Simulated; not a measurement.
# The 1T-IrS2 monolayer under a gate, part 2 of 3

Wanted: Fermi level and gate voltage of the 1T-IrS2 monolayer as it is charged.

Plane-wave DFT, PBE-D3(BJ), built-in PAW.

So far. Step 2 (Relaxation): The lattice constant a goes from 3.352 to 3.530 Å.

## (3) Gated layer, added electrons 0, start network

The slab is cut off from its images along the normal. A charged sheet stands for each gate, the layer takes the opposite charge, and a barrier ahead of the sheet keeps electrons from leaking to it. The uncharged case sets the zero; a dense mesh is needed because few carriers fill a small part of the zone.

The cell differs from the one that the last finished run ended in (c 36.228 → 35.019 Å).

input.yaml

```yaml
crystal:
  lattice:
    - [3.5303758871, 0.0, 0.0]
    - [-1.7651879435, 3.0573952031, 0.0]
    - [0.0, 0.0, 35.0186627854]
  atoms:
    - { symbol: S, position: [0.6666666667, 0.3333333333, 0.4654660888] }
    - { symbol: Ir, position: [0.0, 0.0, 0.5] }
    - { symbol: S, position: [0.3333333333, 0.6666666667, 0.5345339112] }
  periodic: [true, true, false]
  symmetry: { detect: true }
kpoints:
  mp_grid: { grid: [48, 48, 1] }
  band_path:
    path: [[0, 0, 0], [0.5, 0, 0], [0.33333333, 0.33333333, 0], [0, 0, 0]]
    npoints: 16
hamiltonian:
  xc: pbe
  dispersion: d3bj
scf:
  occupations: { method: fermi_dirac, width: 0.02585 }
  convergence: { dr2_threshold: 1.0e-10 }
output:
  forces: true
  eigenvalues: true
  dos: { projected: true, e_range: [-3, 3], de: 0.01 }
  write_potential: true
  write_density: true
  volumetric_format: npy
  elf: true
external_charges:
  - { charge: 0, barrier: 10, axis: 3, height: 23.219, sigma: 0.25 }
```

On the command line:

```bash
$ dft run input.yaml --threads 4 --pin off --max-ram 12288MiB --backend cpu --events-out ev --progress --plain --runs-dir out
```

Numbers of over 12 decimals in the logs are rounded to 6 here.

Output:

```text
[...]
Crystal: 3 atoms, lattice volume = 377.983 Å³
Basis set: ecut = 420 eV, 7347 PW (Γ), exchange–correlation on 48×48×480 points (8 copies of the dense FFT grid, shifted against one another)
Bands: 19, of which v1, the nominal top of the filled ones, is band 15 counted from 1 (14 counted from 0)
Symmetry: 6 space group operations
k-points: 217 of 2304 (time reversal used)
[...]
SCF iter   1: F=—  HF=-13740.920512 eV  |F-HF|=—  |Δ(HF+E_count)|=         —  Δρ=2.32e-3  dr2=1.75e-2  ethr=1.77e-3  ⟨swp⟩=16.3  Hψ=42921  notcnv=0
[...]
SCF iter   9: F=-13740.918711 eV  HF=-13740.918711 eV  |F-HF|=5.29e-10  |Δ(HF+E_count)|=   4.46e-9  Δρ=6.18e-8  dr2=1.33e-11  ethr=1.00e-12  ⟨swp⟩=16.9  Hψ=38720  notcnv=0
SCF 1 converged in 9 iterations: F = -13740.918711 eV  dr2 = 1.33e-11
[...]
NSCF: frozen V_eff on 49 k-points
WARN: The output density's exchange-correlation potential varies sharply where the density is thin. Do not read a vacuum level from v_tot or v_xc, or from such a field of the output density. On a cell that repeats whose density bears no net charge and no dipole along the vacuum's axis use v_es (v_loc + v_h of the components); under efield.dipole_correction with no amplitude use v_es + v_field, which holds any externa [...]
SCF converged after 9 iterations
Free energy (F): -13740.918711 eV
[...]
Internal energy: -13740.911173 eV  (E = F + TS)
E sigma→0 (E₀):  -13740.914942 eV
Entropy (-TS):   -0.007537 eV (-2.512 meV/atom)
Fermi energy:    -5.796961 eV
[...]
--- Forces (eV/Å), atoms and charges each counted from 1 ---
  atom   1  S      0.00000000    -0.00000000     0.00405880
  atom   2  Ir     0.00000000     0.00000000     0.00009882
  atom   3  S     -0.00000000     0.00000000    -0.00440070
  external charge   1     0.00000000     0.00000000     0.00024306
  max |Σ_I F_I| component, the external charges' with the atoms': 1.53e-8 eV/Å
--- Band table (eV; the first three rows and the last of 217) ---
  k-point 0: bands = [... 11 lower, -6.9275, -6.4187, -6.4187, -6.1385, -2.0939, -2.0939, -0.6731, -0.3443]
  k-point 1: bands = [... 11 lower, -6.9164, -6.4878, -6.4077, -6.0758, -2.1313, -2.1036, -0.6613, -0.3256]
  k-point 2: bands = [... 11 lower, -6.8841, -6.6189, -6.3762, -5.9626, -2.2356, -2.1319, -0.6266, -0.2752]
  k-point 216: bands = [... 11 lower, -8.4118, -7.6855, -6.0018, -6.0018, -3.1750, -3.1749, 1.2812, 2.9580]
```

Elapsed: 63 s, on 4 threads of Arm Neoverse V1, shared host; peak memory 1.6 GiB.

Reading the cycles: dr2 is the Hartree energy of the density residual (eV), the measure of convergence; HF is the Harris–Foulkes estimate of the energy, which meets the free energy F at convergence.

This step gave:

```yaml
energy_at_zero_smearing: -13740.9149 eV
potential_beyond_the_upper_barrier_and_gate_less_the_barrier_from_the_fermi_level: 5.796 eV
```

Running mean over a fixed 2.8 Å (it still follows the layers) of the planar mean; beyond a gate it holds the 10 eV model barrier. Electron's electrostatic potential energy less the Fermi level against z:

z (Å), electron's electrostatic potential energy less the Fermi level (eV) and a bar from the least value:
```
        4        5.8 ##################
        5        5.8 ##################
        6        5.8 ##################
        7        5.8 ##################
        8        5.8 ##################
        9        5.8 ##################
       10        5.8 ##################
       11        5.8 ##################
       12        5.8 ##################
       13        5.8 ##################
       14        5.5 #################
       15        2.5 ##############
       16       -3.1 #######
       17       -8.8 
       18       -8.8 
       19       -3.3 #######
       20        2.4 ##############
       21        5.5 #################
       22        6.5 ###################
       23       10.0 #######################
       24       13.6 ###########################
       25       15.8 ##############################
       26       15.8 ##############################
       27       15.8 ##############################
       28       15.8 ##############################
       29       15.8 ##############################
       30       15.8 ##############################
       31       15.8 ##############################
```

The density of states has structure finer than the step of the table below, so its rows give means over 0.1 eV, whole bins alone (the curve runs from -3 to 1.99 eV). Peaks (eV: height): -1.90: 4.53, -1.51: 7.22, -1.27: 8.12, -0.64: 5.10, -0.20: 4.59, 0.08: 5.57, 0.28: 7.04.

Density of states against energy, zero at the Fermi level; means over each step:

energy (eV), density of states (states/eV a cell) and a bar:
```
     -2.9       2.12 ############
     -2.8       1.44 ########
     -2.7       1.19 #######
     -2.6       1.23 #######
     -2.5       1.35 #######
     -2.4       1.26 #######
     -2.3       0.94 #####
     -2.2       0.82 #####
     -2.1       0.97 #####
     -2.0       1.36 #######
     -1.9       3.39 ###################
     -1.8       2.68 ###############
     -1.7       2.70 ###############
     -1.6       3.39 ###################
     -1.5       5.02 ############################
     -1.4       2.81 ###############
     -1.3       5.45 ##############################
     -1.2       2.33 #############
     -1.1       2.63 ##############
     -1.0       3.02 #################
     -0.9       3.49 ###################
     -0.8       3.23 ##################
     -0.7       3.62 ####################
     -0.6       3.90 #####################
     -0.5       2.21 ############
     -0.4       2.41 #############
     -0.3       2.90 ################
     -0.2       3.94 ######################
     -0.1       3.84 #####################
      0.0       3.20 ##################
      0.1       4.24 #######################
      0.2       2.19 ############
      0.3       2.18 ############
      0.4       0.00
```

Projected DOS per atom over height of the atomic layer and energy from the Fermi level. Layers: S Ir S from below.

Ten even steps from '0' (0.00 states/eV) to '9' (3.02 states/eV), each cell a mean:
```
000
000
000
000
000
000
000
121
252
353
232
333
343
242
191
191
242
212
101
111
121
131
```
Columns: height of the atomic layer (Å) from 16.3 to 18.7; rows upwards: energy from the Fermi level (eV) from -2.98 to 1.97.

The electronic bands at the labelled points (eV, zero at the Fermi level):

| point | band 12 | band 13 | band 14 | band 15 | band 16 | band 17 | band 18 | band 19 |
| --- | --- | --- | --- | --- | --- | --- | --- | --- |
| Γ | -1.13 | -0.62 | -0.62 | -0.34 | 3.70 | 3.70 | 5.12 | 5.45 |
| halfway | -1.68 | -0.63 | -0.25 | 0.19 | 2.22 | 3.18 | 6.01 | 6.46 |
| M | -1.79 | -1.53 | -1.34 | -1.12 | 3.48 | 3.49 | 5.69 | 6.40 |
| halfway | -2.20 | -1.62 | -0.79 | -0.35 | 2.74 | 3.21 | 6.39 | 7.47 |
| K | -2.61 | -1.89 | -0.20 | -0.20 | 2.62 | 2.62 | 7.08 | 8.75 |
| halfway | -1.50 | -0.95 | -0.08 | 0.09 | 2.43 | 2.64 | 6.55 | 6.85 |
| Γ | -1.13 | -0.62 | -0.62 | -0.34 | 3.70 | 3.70 | 5.12 | 5.45 |

Electrostatic potential energy in the ca plane at fractional y = 0.000, with atoms of Ir within 0.2 Å of it. With pseudopotentials it is smooth inside the atoms' cores, unlike the true potential.

Ten even steps from '0' (-49 eV) to '9' (10 eV), each cell a mean:
```
88888888888888888888750000377888888888889999
88888888888888888887763102577888888888889999
88888888888888888887776656777788888888889999
88888888888888888877777777767788888888889999
88888888888888888877667777767788888888889999
88888888888888888877777777777788888888889999
88888888888888888887775335677888888888889999
88888888888888888888751000477888888888889999
88888888888888888888740000367888888888889999
```
Columns run along c (16.0 Å, from fractional 0.25 to 0.71 of the cell; values clipped at the 3rd and 97th percentile), rows up along a (3.5 Å). Atoms in or near the plane, at fractional coordinates: Ir at (0.50, 0.00).

ELF in the ca plane at fractional y = 0.000, with atoms of Ir within 0.2 Å of it. It is the smooth field of the valence electrons, not physical close to the nuclei.

Ten even steps from '0' (0.00) to '9' (0.69), each cell a mean:
```
00000000000000000002358989632100000000000000
00000000000000000013445785443210000000000000
00000000000000001356764344677531000000000000
00000000000000013689986325899974100000000000
00000000000000014799986325899985200000000000
00000000000000002478985334788753100000000000
00000000000000000134554554455320000000000000
00000000000000000002346998432100000000000000
00000000000000000002369769742100000000000000
```
Columns run along c (16.0 Å, from fractional 0.25 to 0.71 of the cell), rows up along a (3.5 Å). Atoms in or near the plane, at fractional coordinates: Ir at (0.50, 0.00).

Valence density in the ca plane at fractional y = 0.000, with atoms of Ir within 0.2 Å of it. It is the smooth field of the valence electrons, not physical close to the nuclei.

Ten steps, logarithmic in the rise over the least value, from '0' (0.0 e/Å³) to '9' (8.9 e/Å³), each cell a mean:
```
00000000000000000001258998631000000000000000
00000000000000000001235776431100000000000000
00000000000000000012333444332100000000000000
00000000000000000012333323333210000000000000
00000000000000000012333223333210000000000000
00000000000000000012333333332110000000000000
00000000000000000011234565332100000000000000
00000000000000000001247897531000000000000000
00000000000000000001258999631000000000000000
```
Columns run along c (16.0 Å, from fractional 0.25 to 0.71 of the cell), rows up along a (3.5 Å). Atoms in or near the plane, at fractional coordinates: Ir at (0.50, 0.00).

There is no gap.

## (4) Gated layer, added electrons 1×10¹³ per cm²

Edit input.yaml of step 3 so:

```diff
@@ -11,2 +11,3 @@
   symmetry: { detect: true }
+total_charge: -0.010794
 kpoints:
@@ -25,3 +26,2 @@
   eigenvalues: true
-  dos: { projected: true, e_range: [-3, 3], de: 0.01 }
   write_potential: true
@@ -29,4 +29,4 @@
   volumetric_format: npy
-  elf: true
 external_charges:
   - { charge: 0, barrier: 10, axis: 3, height: 23.219, sigma: 0.25 }
+  - { charge: 0.010794, axis: 3, height: 24.719, sigma: 0.5 }
```

Output:

```text
[...]
Crystal: 3 atoms, lattice volume = 377.983 Å³
Basis set: ecut = 420 eV, 7347 PW (Γ), exchange–correlation on 48×48×480 points (8 copies of the dense FFT grid, shifted against one another)
Bands: 19, of which v1, the nominal top of the filled ones, is band 15 counted from 1 (14 counted from 0)
Symmetry: 6 space group operations
k-points: 217 of 2304 (time reversal used)
[...]
SCF iter  10: F=-13740.976695 eV  HF=-13740.976695 eV  |F-HF|=8.88e-10  |Δ(HF+E_count)|=   9.26e-9  Δρ=1.01e-7  dr2=5.30e-11  ethr=1.00e-12  ⟨swp⟩=17.7  Hψ=39615  notcnv=0
SCF 1 converged in 10 iterations: F = -13740.976695 eV  dr2 = 5.30e-11
[...]
SCF converged after 10 iterations
Free energy (F): -13740.976695 eV
[...]
Internal energy: -13740.969097 eV  (E = F + TS)
E sigma→0 (E₀):  -13740.972896 eV
Entropy (-TS):   -0.007598 eV (-2.533 meV/atom)
Fermi energy:    -5.346330 eV
[...]
--- Forces (eV/Å), atoms and charges each counted from 1 ---
  atom   1  S      0.00000000    -0.00000000     0.02036897
  atom   2  Ir     0.00000000    -0.00000000    -0.03431074
  atom   3  S      0.00000000     0.00000000     0.01461084
  external charge   1     0.00000000     0.00000000     0.00030763
  external charge   2     0.00000000     0.00000000    -0.00097659
  max |Σ_I F_I| component, the external charges' with the atoms': 1.18e-7 eV/Å
--- Band table (eV; the first three rows and the last of 217) ---
  k-point 0: bands = [... 11 lower, -6.4911, -5.9708, -5.9708, -5.6932, -1.6461, -1.6461, -0.2785, -0.0138]
  k-point 1: bands = [... 11 lower, -6.4799, -6.0401, -5.9597, -5.6303, -1.6835, -1.6558, -0.2662, 0.0008]
  k-point 2: bands = [... 11 lower, -6.4475, -6.1711, -5.9281, -5.5171, -1.7881, -1.6840, -0.2301, 0.0403]
  k-point 216: bands = [... 11 lower, -7.9665, -7.2333, -5.5551, -5.5495, -2.7335, -2.7253, 1.7137, 3.3499]
```

Wall time 66 s (4 threads); peak memory 1.6 GiB.

This step gave:

```
energy at zero smearing                                                             : -13740.9729 eV
potential beyond the upper barrier and gate, less the barrier, from the Fermi level : 4.898 eV
```

The electronic bands at the labelled points (eV, zero at the Fermi level):

| point | band 12 | band 13 | band 14 | band 15 | band 16 | band 17 | band 18 | band 19 |
| --- | --- | --- | --- | --- | --- | --- | --- | --- |
| Γ | -1.14 | -0.62 | -0.62 | -0.35 | 3.70 | 3.70 | 5.07 | 5.33 |
| halfway | -1.68 | -0.64 | -0.25 | 0.19 | 2.21 | 3.18 | 5.96 | 6.39 |
| M | -1.80 | -1.53 | -1.33 | -1.12 | 3.48 | 3.48 | 5.67 | 6.38 |
| halfway | -2.21 | -1.62 | -0.79 | -0.35 | 2.73 | 3.21 | 6.37 | 7.43 |
| K | -2.62 | -1.89 | -0.21 | -0.20 | 2.61 | 2.62 | 7.06 | 8.70 |
| halfway | -1.50 | -0.95 | -0.08 | 0.08 | 2.43 | 2.63 | 6.55 | 6.63 |
| Γ | -1.14 | -0.62 | -0.62 | -0.35 | 3.70 | 3.70 | 5.07 | 5.33 |

Against the uncharged case this takes +0.90 V.

## (5) Gated layer, added electrons -1×10¹³ per cm²

Edit input.yaml of step 4 so:

```diff
@@ -11,3 +11,3 @@
   symmetry: { detect: true }
-total_charge: -0.010794
+total_charge: 0.010794
 kpoints:
@@ -31,2 +31,2 @@
   - { charge: 0, barrier: 10, axis: 3, height: 23.219, sigma: 0.25 }
-  - { charge: 0.010794, axis: 3, height: 24.719, sigma: 0.5 }
+  - { charge: -0.010794, axis: 3, height: 24.719, sigma: 0.5 }
```

Output:

```text
[...]
Crystal: 3 atoms, lattice volume = 377.983 Å³
Basis set: ecut = 420 eV, 7347 PW (Γ), exchange–correlation on 48×48×480 points (8 copies of the dense FFT grid, shifted against one another)
Bands: 19, of which v1, the nominal top of the filled ones, is band 14 counted from 1 (13 counted from 0)
Symmetry: 6 space group operations
k-points: 217 of 2304 (time reversal used)
[...]
--- Band table (eV; the first three rows and the last of 217) ---
  k-point 0: bands = [... 10 lower, -8.5410, -7.3663, -6.8685, -6.8685, -6.5855, -2.5436, -2.5436, -1.1014, ... 1 higher]
  k-point 1: bands = [... 10 lower, -8.5522, -7.3552, -6.9374, -6.8575, -6.5230, -2.5809, -2.5533, -1.0899, ... 1 higher]
  k-point 2: bands = [... 10 lower, -8.5845, -7.3230, -7.0684, -6.8261, -6.4099, -2.6851, -2.5816, -1.0561, ... 1 higher]
  k-point 216: bands = [... 10 lower, -9.5844, -8.8589, -8.1395, -6.4559, -6.4504, -3.6264, -3.6184, 0.8454, ... 1 higher]
[key lines of the parts left out:]
SCF converged after 11 iterations
Free energy (F): -13740.851561 eV
Fermi energy:    -6.249520 eV
```

Run time: 70 s. Hardware: 4 threads; peak memory 1.6 GiB; 4.6 min of CPU time.

Electronic bands along the path, in eV, zero at the Fermi level:

| point | band 12 | band 13 | band 14 | band 15 | band 16 | band 17 | band 18 | band 19 |
| --- | --- | --- | --- | --- | --- | --- | --- | --- |
| Γ | -1.12 | -0.62 | -0.62 | -0.34 | 3.71 | 3.71 | 5.15 | 5.56 |
| halfway | -1.68 | -0.62 | -0.25 | 0.20 | 2.22 | 3.19 | 6.04 | 6.51 |
| M | -1.79 | -1.53 | -1.34 | -1.12 | 3.48 | 3.49 | 5.71 | 6.42 |
| halfway | -2.20 | -1.62 | -0.79 | -0.35 | 2.74 | 3.22 | 6.41 | 7.50 |
| K | -2.61 | -1.89 | -0.21 | -0.20 | 2.62 | 2.63 | 7.09 | 8.78 |
| halfway | -1.50 | -0.94 | -0.07 | 0.09 | 2.44 | 2.64 | 6.56 | 7.04 |
| Γ | -1.12 | -0.62 | -0.62 | -0.34 | 3.71 | 3.71 | 5.15 | 5.56 |

Against the uncharged case this takes -0.90 V.

## (6) Gated layer, added electrons 3×10¹³ per cm²

Edit input.yaml of step 5 so:

```diff
@@ -11,3 +11,3 @@
   symmetry: { detect: true }
-total_charge: 0.010794
+total_charge: -0.032381
 kpoints:
@@ -31,2 +31,2 @@
   - { charge: 0, barrier: 10, axis: 3, height: 23.219, sigma: 0.25 }
-  - { charge: -0.010794, axis: 3, height: 24.719, sigma: 0.5 }
+  - { charge: 0.032381, axis: 3, height: 24.719, sigma: 0.5 }
```

Output:

```text
[...]
Crystal: 3 atoms, lattice volume = 377.983 Å³
Basis set: ecut = 420 eV, 7347 PW (Γ), exchange–correlation on 48×48×480 points (8 copies of the dense FFT grid, shifted against one another)
Bands: 19, of which v1, the nominal top of the filled ones, is band 15 counted from 1 (14 counted from 0)
Symmetry: 6 space group operations
k-points: 217 of 2304 (time reversal used)
[...]
--- Band table (eV; the first three rows and the last of 217) ---
  k-point 0: bands = [... 11 lower, -5.6260, -5.0817, -5.0817, -4.8088, -0.7568, -0.7568, 0.2780, 0.7608]
  k-point 1: bands = [... 11 lower, -5.6148, -5.1513, -5.0705, -4.7456, -0.7945, -0.7665, 0.2891, 0.7725]
  k-point 2: bands = [... 11 lower, -5.5824, -5.2821, -5.0386, -4.6324, -0.8996, -0.7948, 0.3219, 0.8051]
  k-point 216: bands = [... 11 lower, -7.0825, -6.3353, -4.6681, -4.6516, -1.8574, -1.8328, 2.5665, 4.0858]
[key lines of the parts left out:]
SCF converged after 11 iterations
Free energy (F): -13741.065344 eV
Fermi energy:    -4.451794 eV
```

The job ended after 68 s (4 threads; peak memory 1.6 GiB; 4.5 min of CPU time).

Against the uncharged case this takes +2.68 V.

## (7) Gated layer, added electrons -3×10¹³ per cm²

Edit input.yaml of step 6 so:

```diff
@@ -11,3 +11,3 @@
   symmetry: { detect: true }
-total_charge: -0.032381
+total_charge: 0.032381
 kpoints:
@@ -31,2 +31,2 @@
   - { charge: 0, barrier: 10, axis: 3, height: 23.219, sigma: 0.25 }
-  - { charge: 0.032381, axis: 3, height: 24.719, sigma: 0.5 }
+  - { charge: -0.032381, axis: 3, height: 24.719, sigma: 0.5 }
```

Output:

```text
[...]
Crystal: 3 atoms, lattice volume = 377.983 Å³
Basis set: ecut = 420 eV, 7347 PW (Γ), exchange–correlation on 48×48×480 points (8 copies of the dense FFT grid, shifted against one another)
Bands: 19, of which v1, the nominal top of the filled ones, is band 14 counted from 1 (13 counted from 0)
Symmetry: 6 space group operations
k-points: 217 of 2304 (time reversal used)
[...]
--- Band table (eV; the first three rows and the last of 217) ---
  k-point 0: bands = [... 10 lower, -9.4552, -8.2500, -7.7732, -7.7732, -7.4841, -3.4481, -3.4481, -1.9890, ... 1 higher]
  k-point 1: bands = [... 10 lower, -9.4664, -8.2390, -7.8415, -7.7623, -7.4222, -3.4852, -3.4578, -1.9777, ... 1 higher]
  k-point 2: bands = [... 10 lower, -9.4985, -8.2072, -7.9721, -7.7312, -7.3093, -3.5890, -3.4860, -1.9449, ... 1 higher]
  k-point 216: bands = [... 10 lower, -10.4756, -9.7581, -9.0522, -7.3692, -7.3524, -4.5345, -4.5104, -0.0346, ... 1 higher]
[key lines of the parts left out:]
SCF converged after 13 iterations
Free energy (F): -13740.689614 eV
Fermi energy:    -7.159836 eV
```

Run time: 88 s. Hardware: 4 threads; peak memory 1.6 GiB.

Against the uncharged case this takes -2.72 V.

(Continued in part 3 of 3.)

[Logs are printed without paths, hosts, clocks, repeated set-up lines and the standing remarks that a program may print on its own settings, such as how far it seeks lower states.]

[Hosts, paths, dates, database ids (printed as entryN), source tags and the programs' standing remarks are cut or masked in the printed files.]

[Maps of the electrostatic potential energy from the program leave out the sawtooth potential of an applied field or a dipole correction, so their vacuum need not be flat; planar profiles and work functions include it.]
